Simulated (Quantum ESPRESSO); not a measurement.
# F-CC-F chair, 1 layer: a series in biaxial strain, part 3 of 6

Wanted: a table for F-CC-F chair, 1 layer against biaxial strain, and what can be fitted to it.

Quantum ESPRESSO 7.5; plane-wave DFT, PBE, GBRV ultrasoft pseudopotentials.

So far. Step 2 (Variable-cell relaxation of the reference):  The last row is no step: it is a fresh SCF in the final cell with a new plane-wave basis, -1 meV from the row before.

### 4. Self-consistent run, -4 %

The self-consistent run of this member.

File m0.scf.in:

```
&control
  prefix = 'm0.scf'
  outdir = './out'
  pseudo_dir = './pseudo'
  calculation = 'scf'
  tprnfor = .true.
/
&system
  ibrav = 0
  nat = 4
  ntyp = 2
  ecutwfc = 40
  ecutrho = 200
  occupations = 'smearing'
  smearing = 'fd'
  degauss = 0.002
  nbnd = 15
/
&electrons
  conv_thr = 1e-09
  mixing_beta = 0.4
  electron_maxstep = 120
  mixing_mode = 'plain'
/
ATOMIC_SPECIES
  F   18.9984  f_pbe_v1.4.uspp.F.UPF
  C   12.0110  c_pbe_v1.2.uspp.F.UPF
CELL_PARAMETERS angstrom
  2.50122835200000 0.00000000000000 0.00000000000000
  -1.25061417600000 2.16612729312000 0.00000000000000
  0.00000000000000 0.00000000000000 18.16666666700000
ATOMIC_POSITIONS crystal
  F   0.666666666700 0.333333333300 0.410380985000
  C   0.666666666700 0.333333333300 0.486338679400
  C   0.333333333300 0.666666666700 0.513661320600
  F   0.333333333300 0.666666666700 0.589619015000
K_POINTS automatic
  12 12 1 0 0 0
```

The run is started by

```console
$ OMP_NUM_THREADS=1 mpirun -n 4 pw.x -nk 4 -in m0.scf.in > m0.scf.out
```

What it wrote:

```text
[banner, memory and clock lines left out]
Program PWSCF v.7.5 starts
[citation notice left out]

[...]
Message from routine setup:
[...]
bravais-lattice index     =            0
     lattice parameter (alat)  =       4.7266  a.u.
     unit-cell volume          =     664.2157 (a.u.)^3
     number of atoms/cell      =            4
     number of atomic types    =            2
     number of electrons       =        22.00
     number of Kohn-Sham states=           15
     kinetic-energy cutoff     =      40.0000  Ry
     charge density cutoff     =     200.0000  Ry
     scf convergence threshold =      1.0E-09
     mixing beta               =       0.4000
     number of iterations used =            8  plain     mixing
     Exchange-correlation= SLA  PW   PBE  PBE
                           (   1   4   3   4   0   0   0)

[...]
PseudoPot. # 1 for F  read from file:
     ./pseudo/f_pbe_v1.4.uspp.F.UPF
     Pseudo is Ultrasoft, Zval =  7.0
     Generated by new atomic code, or converted to UPF format
     Using radial grid of  799 points,  4 beta functions with:
                l(1) =   0
                l(2) =   0
                l(3) =   1
                l(4) =   1
     Q(r) pseudized with  8 coefficients,  rinner =    0.950   0.950   0.950

     PseudoPot. # 2 for C  read from file:
     ./pseudo/c_pbe_v1.2.uspp.F.UPF
     Pseudo is Ultrasoft + core correction, Zval =  4.0
     Generated by new atomic code, or converted to UPF format
     Using radial grid of  721 points,  4 beta functions with:
                l(1) =   0
                l(2) =   0
                l(3) =   1
                l(4) =   1
     Q(r) pseudized with  8 coefficients,  rinner =    1.100   1.100   1.100

     atomic species   valence    mass     pseudopotential
     F                 7.00    18.99840     F ( 1.00)
     C                 4.00    12.01100     C ( 1.00)

     12 Sym. Ops., with inversion, found

[...]
number of k points=    19  Fermi-Dirac smearing, width (Ry)=  0.0020
[...]
Dense  grid:    31907 G-vectors     FFT dimensions: (  24,  24, 160)

     Smooth grid:    22819 G-vectors     FFT dimensions: (  20,  20, 144)

     Initial potential from superposition of free atoms

     starting charge      21.9999, renormalised to      22.0000

     negative rho (up, down):  4.040E-04 0.000E+00
     Starting wfcs are   16 randomized atomic wfcs

     per-process dynamical memory:    26.4 Mb

     Self-consistent Calculation

     iteration #  1     ecut=    40.00 Ry     beta= 0.40
     Davidson diagonalization with overlap
     ethr =  1.00E-02,  avg # of iterations =  3.7

     Threshold (ethr) on eigenvalues was too large:
     Diagonalizing with lowered threshold

     Davidson diagonalization with overlap
     ethr =  9.85E-04,  avg # of iterations =  1.3

     negative rho (up, down):  1.998E-04 0.000E+00

     total energy              =    -120.11162038 Ry
     estimated scf accuracy    <       0.21547470 Ry

     iteration #  2     ecut=    40.00 Ry     beta= 0.40
[...]
negative rho (up, down):  1.502E-04 0.000E+00

[...]
total energy              =    -120.11546328 Ry
     estimated scf accuracy    <       0.04790936 Ry

     iteration #  3     ecut=    40.00 Ry     beta= 0.40
[...]
negative rho (up, down):  2.162E-04 0.000E+00

[...]
total energy              =    -120.11693587 Ry
     estimated scf accuracy    <       0.00872651 Ry

     iteration #  4     ecut=    40.00 Ry     beta= 0.40
[...]
negative rho (up, down):  2.270E-04 0.000E+00

[...]
total energy              =    -120.11764934 Ry
     estimated scf accuracy    <       0.00041016 Ry

     iteration #  5     ecut=    40.00 Ry     beta= 0.40
[...]
negative rho (up, down):  2.239E-04 0.000E+00

[...]
total energy              =    -120.11769122 Ry
     estimated scf accuracy    <       0.00002355 Ry

     iteration #  6     ecut=    40.00 Ry     beta= 0.40
[...]
negative rho (up, down):  2.297E-04 0.000E+00

[...]
total energy              =    -120.11769804 Ry
     estimated scf accuracy    <       0.00000874 Ry

     iteration #  7     ecut=    40.00 Ry     beta= 0.40
[...]
negative rho (up, down):  2.350E-04 0.000E+00

[...]
total energy              =    -120.11769944 Ry
     estimated scf accuracy    <       0.00000018 Ry

     iteration #  8     ecut=    40.00 Ry     beta= 0.40
[...]
negative rho (up, down):  2.394E-04 0.000E+00

[...]
total energy              =    -120.11769950 Ry
     estimated scf accuracy    <       0.00000008 Ry

     iteration #  9     ecut=    40.00 Ry     beta= 0.40
[...]
negative rho (up, down):  2.474E-04 0.000E+00

[...]
End of self-consistent calculation

          k = 0.0000 0.0000 0.0000 (  2853 PWs)   bands (ev):

   -29.3261 -28.7395 -20.6345 -12.7405  -9.5724  -7.4205  -7.4205  -6.2297
    -6.2297  -3.4193  -3.4193  -0.4736   3.7731   4.1325   4.4169

          k = 0.0000 0.0962 0.0000 (  2851 PWs)   bands (ev):

   -29.2479 -28.6816 -20.5194 -12.6647  -9.6133  -7.9661  -7.5992  -6.4017
    -6.2634  -3.9012  -3.6029  -0.1062   3.9795   4.3280   4.5336

[...]
the Fermi energy is    -1.7587 ev

!    total energy              =    -120.11769953 Ry
     estimated scf accuracy    <          5.8E-10 Ry
     smearing contrib. (-TS)   =       0.00000000 Ry
     internal energy E=F+TS    =    -120.11769953 Ry

     The total energy is F=E-TS. E is the sum of the following terms:
     one-electron contribution =   -1017.82226294 Ry
     hartree contribution      =     514.97581575 Ry
     xc contribution           =     -26.00926353 Ry
     ewald contribution        =     408.73801118 Ry

     convergence has been achieved in   9 iterations

     negative rho (up, down):  2.474E-04 0.000E+00

     Forces acting on atoms (cartesian axes, Ry/au):

     atom    1 type  1   force =     0.00000000    0.00000000   -0.00015800
     atom    2 type  2   force =    -0.00000000    0.00000000   -0.00002033
     atom    3 type  2   force =     0.00000000   -0.00000000    0.00002033
     atom    4 type  1   force =     0.00000000    0.00000000    0.00015800

     Total force =     0.000225     Total SCF correction =     0.000034
     SCF correction compared to forces is large: reduce conv_thr to get better values

[...]
```

Run time: 3.6 s. Hardware: 4 MPI ranks of Arm Neoverse V1, shared host; peak memory 0.3 GiB.

This step gave:

```
free energy                          : -1634.2846 eV
valence top, on the run's zero       : -3.419 eV
conduction bottom, on the run's zero : -0.4736 eV
gap by band count                    : 2.946 eV
```

### 5. Potential by pp.x, -4 %

plot_num = 11 writes the bare and Hartree potential, from which vacuum levels or, in a crystal, the mean potential are read.

File m0.pot.in:

```
&inputpp
  prefix = 'm0.scf'
  outdir = './out'
  filplot = 'm0.pot.dat'
  plot_num = 11
/
```

The run is started by

```console
$ OMP_NUM_THREADS=1 mpirun -n 4 pp.x -in m0.pot.in > m0.pot.out
```

What it wrote:

```text
[banner, memory and clock lines left out]
Program POST-PROC v.7.5 starts

          URL

     ./out/m0.scf.save/

     IMPORTANT: XC functional enforced from input :
     Exchange-correlation= PBE
                           (   1   4   3   4   0   0   0)
     Any further DFT definition will be discarded
     Please, verify this is what you really want

     negative rho (up, down):  2.474E-04 0.000E+00

     Calling punch_plot, plot_num =  11
     Writing data to file  m0.pot.dat
     Message from routine chdens:
     namelist plot not found or invalid, exiting
```

Wall time 0.7 s (4 MPI ranks); peak memory 0.1 GiB.

This step gave:

- slope of the potential above: 1.29e-4 eV/Å
- upper vacuum line continued to the top atoms, over the valence top: 7.709 eV
- slope of the potential below: -4.48e-5 eV/Å
- lower vacuum line continued to the bottom atoms, over the valence top: 7.710 eV
- vacuum level at the upper face over the valence top of the mesh: 7.710 eV
- vacuum level at the lower face over the valence top of the mesh: 7.710 eV

Electrostatic potential energy of an electron; zero at the highest filled level of the SCF mesh. Table of potential energy, planar mean by z:

z (Å), potential energy, planar mean (eV) and a bar from the least value:
```
        0        7.7 ##############################
        1        7.7 ##############################
        2        7.7 ##############################
        3        7.7 ##############################
        4        7.7 ##############################
        5        7.7 ##############################
        6        7.7 ##############################
        7        2.6 #########################
        8       -1.0 #####################
        9      -20.5 
       10       -1.5 ####################
       11       -1.6 ####################
       12        7.6 ##############################
       13        7.7 ##############################
       14        7.7 ##############################
       15        7.7 ##############################
       16        7.7 ##############################
       17        7.7 ##############################
       18        7.7 ##############################
```

(Continued in part 4 of 6.)

[Logs are printed without paths, hosts, clocks, repeated set-up lines and the standing remarks that a program may print on its own settings, such as how far it seeks lower states.]

[Hosts, paths, dates, database ids (printed as entryN), source tags and the programs' standing remarks are cut or masked in the printed files.]

[Maps of the electrostatic potential energy from the unnamed code leave out the sawtooth potential of an applied field or a dipole correction, so their vacuum need not be flat; planar profiles and work functions include it.]
